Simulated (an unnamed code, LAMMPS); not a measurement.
**What do other settings change for rapidly quenched Cu31Zr69 (at. %) (61 atoms)?**

Density of this cell: 6.70 g/cm³. The cell holds 61 atoms: 19 Cu and 42 Zr. Its edges and angles: a = 10.768 Å, b = 10.768 Å, c = 10.768 Å, α = 90.0°, β = 90.0°, γ = 90.0°. 61 atoms (19 Cu, 42 Zr) placed at random at 6.29 g/cm³, melted at 2200 K for 10 ps at fixed volume with the Finnis-Sinclair Cu-Zr potential (Mendelev, file CuZr_mm.eam.fs of the LAMMPS distribution). Quenched from 2200 K to 300 K at 3 K/ps and zero pressure, held 5 ps, then minimised at fixed cell.

Geometry: as in the input.

Reference run: Kohn-Sham DFT, PBE, PAW (set soft_2), plane waves (unnamed code), cutoff 420 eV, k-mesh 2×2×2, cold smearing of 0.15 eV.

- r.m.s. force component: 0.2268 eV/Å
- pressure: -3.37 GPa
- spacing of highest filled and lowest empty level: 0.005 eV
- SCF cycles: 10
- time: 10 min on 8 threads of Arm Neoverse N1, shared host

**Question.** The same geometry is run again with each of these changes. How far do the results move, and how long does each run take?
- functional r2SCAN (500 eV)
- cutoff 250 eV
- support functions low
- functional revPBE
- dispersion D3(BJ)+ATM
- Γ point alone

Differences are against the plane-wave reference (Kohn-Sham DFT, PBE, PAW (set soft_2), plane waves), whose r.m.s. force component is 0.227 eV/Å. Energies are set beside the reference only for runs with its functional, potentials and electron count. The program adds a Pulay correction for the finite basis to its stress, so pressure follows the cutoff otherwise than in a code without one. Times are for 8 threads of Arm Neoverse N1, shared host. The reference's time includes the DOS, ELF and grids, which some other runs skip.

| run | Δ force, r.m.s. (meV/Å) | share of r.m.s. force (%) | Δ energy (meV/atom) | Δ pressure (GPa) | cycles | time | host memory (GiB) |
| --- | --- | --- | --- | --- | --- | --- | --- |
| reference | - | - | - | - | 10 | 10 min | 12 |
| functional r2SCAN (500 eV) | 55.0 | 24.3 | - | -1.04 | 16 | 14 min | 12 |
| cutoff 250 eV | 67.3 | 29.7 | 888 | 0.726 | 10 | 3.3 min | 10 |
| support functions low | 0.863 | 0.381 | -1.05 | 0.0179 | 27 | 9.8 min | 3.0 |
| functional revPBE | 12.0 | 5.31 | - | 1.83 | 10 | 6.3 min | 12 |
| dispersion D3(BJ)+ATM | 5 | 2.21 | - | -3.47 | 10 | 7.6 min | 12 |
| Γ point alone | 117 | 51.6 | -0.344 | -0.0716 | 10 | 27 s | 2.0 |

Among the changes of functional, dispersion, potentials or spin set against this reference, functional r2SCAN (500 eV) moves the forces most, by 55 meV/Å r.m.s. (24 %). Among numerical settings the force difference runs from 0.86 meV/Å (support functions low) to 117 meV/Å (Γ point alone). Differences between support functions and plane waves include what basis error the plane-wave run still has. The electron count is odd and the run has no spin polarisation.

[Hosts, paths, dates, database ids (printed as entryN), source tags and the programs' standing remarks are cut or masked in the printed files.]
